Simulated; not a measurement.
# GaP/AlP: band offsets and transmission through a thin layer, part 6 of 6

Aim: the band alignment of GaP/AlP and what a thin layer of the second crystal passes. The lead is GaP zinc blende(001) and the layer set into it AlP zinc blende(001), on a common net of side 3.896 Å (+0.0 % and +0.0 % against typed lattice constants near PBE's). Layer spacings come from each crystal relaxed along the normal on that net, and the joins take bond lengths estimated from both crystals. The first steps treat the bulk crystals alone.

PBE DFT, plane waves, PAW files (the session's first sound run).

So far. Step 15 (Aligning the bands): The valence offset is -0.49 eV. Inside the windows the averaged potential varies by 6.0e-4 eV at most, within the program's limit of 0.03 eV. By hand: the valence edge lies +3.365 eV from the mean potential in the first crystal and +2.669 eV in the second, and the means differ by +0.210 eV across the join, so the offset is (+2.669) − (+3.365) + (+0.210) = -0.486 eV. Step 17 (Relaxing the interfaces): The largest force component on a free atom ends at 0.0043 eV/Å.

**18. T(E) with relaxed joins, stack GaP 14 / AlP 16, barrier thickness 22.01 Å**

This step: PBE DFT, plane waves, PAW files; ballistic transmission by layer matching, the first crystal as both leads.

T(E) again on the relaxed positions.

Contents of input.yaml:

```yaml
crystal:
  lattice:
    - [3.8961583643, 0.0, 0.0]
    - [0.0, 3.8961583643, 0.0]
    - [1.9480791822, 1.9480791822, 41.2686294818]
  atoms:
    - { symbol: P, position: [0.500068191, 6.78918e-05, -0.0001364079] }
    - { symbol: Ga, position: [0.4833396624, 0.4833394022, 0.0333206634] }
    - { symbol: P, position: [-0.0333213031, 0.4666786969, 0.0666426062] }
    - { symbol: Ga, position: [-0.0499819547, -0.0499819547, 0.0999639093] }
    - { symbol: P, position: [0.4333573938, -0.0666426062, 0.1332852124] }
    - { symbol: Ga, position: [0.4166967422, 0.4166967422, 0.1666065155] }
    - { symbol: P, position: [-0.0999639093, 0.4000360907, 0.1999278186] }
    - { symbol: Ga, position: [-0.1166245608, -0.1166245608, 0.2332491216] }
    - { symbol: P, position: [0.3667147876, -0.1332852123, 0.2665704247] }
    - { symbol: Ga, position: [0.3500541361, 0.3500541361, 0.2998917278] }
    - { symbol: P, position: [-0.1666065154, 0.3333934845, 0.3332130309] }
    - { symbol: Ga, position: [-0.183267167, -0.183267167, 0.366534334] }
    - { symbol: P, position: [0.3000680997, -0.1999318588, 0.3998637778] }
    - { symbol: Ga, position: [0.2833998437, 0.283399827, 0.4332003925] }
    - { symbol: P, position: [-0.2333389582, 0.2666608111, 0.4666780645] }
    - { symbol: Al, position: [-0.2499401001, -0.249940501, 0.4998806633] }
    - { symbol: P, position: [0.2333907624, -0.2666103076, 0.5332192931] }
    - { symbol: Al, position: [0.2167131556, 0.2167124797, 0.56657402] }
    - { symbol: P, position: [-0.2999645929, 0.2000346336, 0.5999297201] }
    - { symbol: Al, position: [-0.3166401611, -0.3166409076, 0.6332809261] }
    - { symbol: P, position: [0.1666849425, -0.3333160219, 0.6666309578] }
    - { symbol: Al, position: [0.1500110718, 0.15001028, 0.6999785708] }
    - { symbol: P, position: [-0.3666619385, 0.1333371114, 0.7333247588] }
    - { symbol: Al, position: [-0.3833342482, -0.3833349359, 0.7666691134] }
    - { symbol: P, position: [0.0999949337, -0.4000060033, 0.8000109191] }
    - { symbol: Al, position: [0.0833244014, 0.0833238982, 0.8333513203] }
    - { symbol: P, position: [-0.4333443406, 0.0666548806, 0.8666889165] }
    - { symbol: Al, position: [-0.4500136121, -0.4500143191, 0.9000273839] }
    - { symbol: P, position: [0.033321068, -0.4666800679, 0.9333583605] }
    - { symbol: Al, position: [0.0166614451, 0.0166608082, 0.9666770249] }
kpoints:
  mp_grid: { grid: [6, 6, 1] }
scf:
  occupations: { method: fixed }
  max_iter: 120
hamiltonian:
  xc: pbe
output:
  eigenvalues: true
  transmission:
    leads: [[6, 8]]
    kpoints: [[0.0, 0.0]]
    e_range: [-1.5, 3.6]
    de: 0.06
  write_potential: true
  write_density: true
  volumetric_format: npy
checkpoint:
  write: relaxed.run
  compress: false
  write_wavefunctions: false
```

The run is started by

```
dft run input.yaml --threads 8 --pin off --max-ram 20480MiB --backend cpu --events-out ev --progress --plain --runs-dir out
```

Numbers of over 12 decimals in the logs are rounded to 6 here.

The program printed:

```text
Warning: the atoms were moved onto the symmetric positions of the space group found under crystal.symmetry.tolerance 1.0e-5 (fractional; no operation is sought that the atoms, as they stand in a round, miss by more than twice it, and no atom is moved by as much as it), and the run uses the moved positions. Before a round's move an operation carried an atom to 4.76e-6 Å from where it should land, the largest such dist [...]
[...]
Crystal: 30 atoms, lattice volume = 626.460 Å³
Basis set: ecut = 420 eV, 12357 PW (Γ)
Bands: 125, of which v1, the nominal top of the filled ones, is band 95 counted from 1 (94 counted from 0)
Symmetry: 1 space group operations
k-points: 20 of 36 (time reversal used)
[...]
SCF iter   1: F=—  HF=-42132.406301 eV  |F-HF|=—  |Δ(HF+E_count)|=         —  Δρ=1.35e-3  dr2=2.20e-2  ethr=1.77e-3  ⟨swp⟩=6.3  Hψ=9317  notcnv=0  defer=542
[...]
SCF iter   8: F=-42132.401859 eV  HF=-42132.401859 eV  |F-HF|=2.64e-8  |Δ(HF+E_count)|=   2.54e-7  Δρ=1.78e-6  dr2=4.01e-8  ethr=5.26e-11  ⟨swp⟩=16.2  Hψ=15031  notcnv=0
SCF 1 converged in 8 iterations: F = -42132.401859 eV  dr2 = 4.01e-8
[...]
transmission: 20 of 64 steps passed
transmission: 36 of 64 steps passed
transmission: 52 of 64 steps passed
transmission: 64 of 64 steps passed
SCF converged after 8 iterations
Free energy (F): -42132.401859 eV
[...]
Internal energy: -42132.401859 eV  (E = F + TS)
E sigma→0 (E₀):  -42132.401859 eV
Fermi energy:    5.827257 eV
[...]
--- Band table (eV; the first three rows and the last of 20) ---
  k-point 0: bands = [... 91 lower, 5.5522, 5.7570, 5.8272, 5.8273, 7.1438, 7.3022, 7.5083, 7.6138, ... 26 higher]
  k-point 1: bands = [... 91 lower, 5.4518, 5.4780, 5.5104, 5.7391, 7.6457, 7.7805, 7.9659, 8.0000, ... 26 higher]
  k-point 2: bands = [... 91 lower, 5.0796, 5.1543, 5.2843, 5.4002, 7.8587, 7.9487, 8.1643, 8.3281, ... 26 higher]
  k-point 19: bands = [... 91 lower, 3.3660, 3.3746, 3.3982, 3.3985, 7.2180, 7.2405, 7.5280, 7.6128, ... 26 higher]
--- Transmission ---
  basis      : 137 plane waves across, 64 finite elements along
  points     : 1, as listed
[...]
crystal 0  : Ga1P1, at the sites [6, 8], period 2.7502 Å, over 20.63 Å; its Hamiltonian steps by up to 0.5 meV
[...]
channels       : 0.000000e0 a spin
[...]
slowest decay  : 0.0952 /Å at (0.0000, 0.0000)
  junction   : crystal 0 to crystal 0, 11.69 to 50.21 Å
    transmission   : 0.000000e0 a spin
[...]
```

The job ended after 32 s (8 threads of Arm Neoverse V2, shared host; peak memory 3.4 GiB; 4.2 min of CPU time).

Numbers from this step:

```yaml
free_energy: -42132.4019 eV
gap_on_the_k_mesh: 1.317 eV
potential_step_in_the_lower_lead: 0.5 meV
```

One spin. The transmission, mean over the listed wavevectors by energy, zero at the highest filled level on the SCF mesh:

energy (eV), transmission, mean over the listed wavevectors and a bar:
```
    -1.50       2.92 ##############################
    -1.38       2.89 ##############################
    -1.20       2.85 #############################
    -1.08       2.67 ###########################
    -0.96       2.66 ###########################
    -0.84       2.90 ##############################
    -0.78       2.91 ##############################
    -0.66       2.53 ##########################
    -0.54       2.38 ########################
    -0.42       0.94 ##########
    -0.24       0.09 #
    -0.12       0.04 
     0.00       0.01 
     0.18       0.00 
     0.30       0.00 
     0.42       0.00 
     0.54       0.00 
     0.72       0.00 
     0.84       0.00 
     0.96       0.00 
     1.14       0.00 
     1.26       0.00 
     1.38       0.00 
     1.56       0.00 
     1.68       0.00 
     1.80       0.17 ##
     1.92       0.98 ##########
     2.10       1.05 ###########
     2.22       1.82 ###################
     2.34       1.66 #################
     2.52       2.02 #####################
     2.64       1.79 ##################
     2.76       1.60 ################
     2.94       1.61 #################
     3.06       1.00 ##########
     3.18       1.00 ##########
     3.30       0.59 ######
     3.48       1.00 ##########
     3.60       2.20 #######################
```

At the listed wavevectors the lead's channels close after +0.06 eV and open again at +1.74 eV (grid energies). At +1.94 eV, 0.2 eV over the upper of these grid energies, the mean transmission is 0.99, and at -0.14 eV it is 0.042. In the worse lead the potential repeats within 0.5 meV, which the program lets pass.

**19. Band offsets on the relaxed joins**

This step: Band offsets by the line-up of averaged potentials, PBE DFT, plane waves, PAW files.

The spacings at the joins set the interface dipole, so the alignment is repeated on the relaxed stack.

Contents of align.yaml:

```yaml
offset:
  left: { bulk: { run: GaP.run }, window: [6.193, 11.693], period: 2.7502 }
  right: { bulk: { run: AlP.run }, window: [26.825, 32.329], period: 2.7521 }
  interface: { run: relaxed.run, axis: 3 }
```

The run is started by

```
dft align-bands align.yaml -- --threads 8 --pin off
```

The program printed:

```text
valence offset -0.482 eV, conduction offset -0.426 eV (right less left)
[...]
line-up +0.2140 eV
```

It took 0.07 s on 8 threads.

Numbers from this step:

- valence-band offset: -0.4824 eV
- conduction-band offset: -0.4262 eV
- line-up of the mean potentials: 0.2140 eV
- climb of the potential across the left window: 2.38e-4 eV
- climb of the potential across the right window: -0.002048 eV

The valence offset is -0.48 eV. Inside the windows the averaged potential varies by 0.002 eV at most, within the program's limit of 0.03 eV. By hand: the valence edge lies +3.365 eV from the mean potential in the first crystal and +2.669 eV in the second, and the means differ by +0.214 eV across the join, so the offset is (+2.669) − (+3.365) + (+0.214) = -0.482 eV.

**20. The same cell, other settings**

This step: PBE DFT, plane waves, PAW files; ballistic transmission by layer matching, the first crystal as both leads; changed: output.transmission.kpoints = [[0, 0]], output.transmission.kmesh = [4, 4].

System of this step: GaP (14) / AlP (2). The cell holds 16 atoms: 8 P, 7 Ga and 1 Al. Its edges and angles: a = 3.896 Å, b = 3.896 Å, c = 22.004 Å, α = 90.0°, β = 90.0°, γ = 90.0°. Regions: 0: GaP, 14 atoms (7 P and 7 Ga); 1: AlP, 2 atoms (1 P and 1 Al). The structure's axis is c.

The setting was drawn as a possible misstep, on purpose. Where the input is shown as a difference, that is against the step before, not the twin.

Contents of input.yaml:

```yaml
crystal:
  lattice:
    - [3.8961583643, 0.0, 0.0]
    - [0.0, 3.8961583643, 0.0]
    - [0.0, 0.0, 22.0038221452]
  atoms:
    - { symbol: P, position: [0.5, 0.0, 0.0] }
    - { symbol: Ga, position: [0.5, 0.5, 0.0624948021] }
    - { symbol: P, position: [0.0, 0.5, 0.1249896043] }
    - { symbol: Ga, position: [0.0, 0.0, 0.1874844064] }
    - { symbol: P, position: [0.5, 0.0, 0.2499792085] }
    - { symbol: Ga, position: [0.5, 0.5, 0.3124740107] }
    - { symbol: P, position: [0.0, 0.5, 0.3749688128] }
    - { symbol: Ga, position: [0.0, 0.0, 0.4374636149] }
    - { symbol: P, position: [0.5, 0.0, 0.4999584171] }
    - { symbol: Ga, position: [0.5, 0.5, 0.5624532192] }
    - { symbol: P, position: [0.0, 0.5, 0.6249480213] }
    - { symbol: Ga, position: [0.0, 0.0, 0.6874428235] }
    - { symbol: P, position: [0.5, 0.0, 0.7499376256] }
    - { symbol: Ga, position: [0.5, 0.5, 0.8124324278] }
    - { symbol: P, position: [0.0, 0.5, 0.8753415573] }
    - { symbol: Al, position: [0.0, 0.0, 0.9378787683] }
kpoints:
  mp_grid: { grid: [6, 6, 1] }
scf:
  occupations: { method: fixed }
  max_iter: 120
hamiltonian:
  xc: pbe
output:
  eigenvalues: true
  transmission:
    leads: [[6, 8]]
    kpoints: [[0, 0]]
    e_range: [-1.5, 3.6]
    de: 0.06
    kmesh: [4, 4]
  write_potential: true
  write_density: true
  volumetric_format: npy
```

The run is started by

```
dft run input.yaml --threads 8 --pin off --max-ram 20480MiB --backend cpu --events-out ev --progress --plain --runs-dir out
```

The program printed:

```text
Error: inconsistent input (output.transmission.kmesh, output.transmission.kpoints): both name the wavevectors across the current: give one
```

Elapsed: 0.04 s, on 8 threads; peak memory 0.075 GiB.

The program refused the input before any cycle.

The program's message: “Error: inconsistent input (output.transmission.kmesh, output.transmission.kpoints): both name the wavevectors across the current: give one”

The change that led to it: output.transmission.kpoints = [[0, 0]] and output.transmission.kmesh = [4, 4].

**21. Results**

```yaml
valence_band_offset_barrier_less_lead: -0.486 eV
conduction_band_offset_barrier_less_lead: -0.430 eV
valence_band_offset_relaxed_joins: -0.482 eV
conduction_band_offset_relaxed_joins: -0.426 eV
```

On joins as laid the valence offset is -0.49 eV and the conduction offset -0.43 eV. The gaps are staggered (type II): the layer blocks holes and collects electrons. Relaxing the joins leaves the cell's gap unchanged within 5 meV. The offsets join the lowest edges, whatever their valley, so carriers of one wavevector can meet a higher barrier. On relaxed joins the offsets are -0.48 and -0.43 eV, of the same type. A semilocal functional narrows gaps, and that error enters the offsets. The transmission is the mean over the listed wavevectors alone, without spin-orbit coupling.

[Logs are printed without paths, hosts, clocks, repeated set-up lines and the standing remarks that a program may print on its own settings, such as how far it seeks lower states.]

[Hosts, paths, dates, database ids (printed as entryN), source tags and the programs' standing remarks are cut or masked in the printed files.]
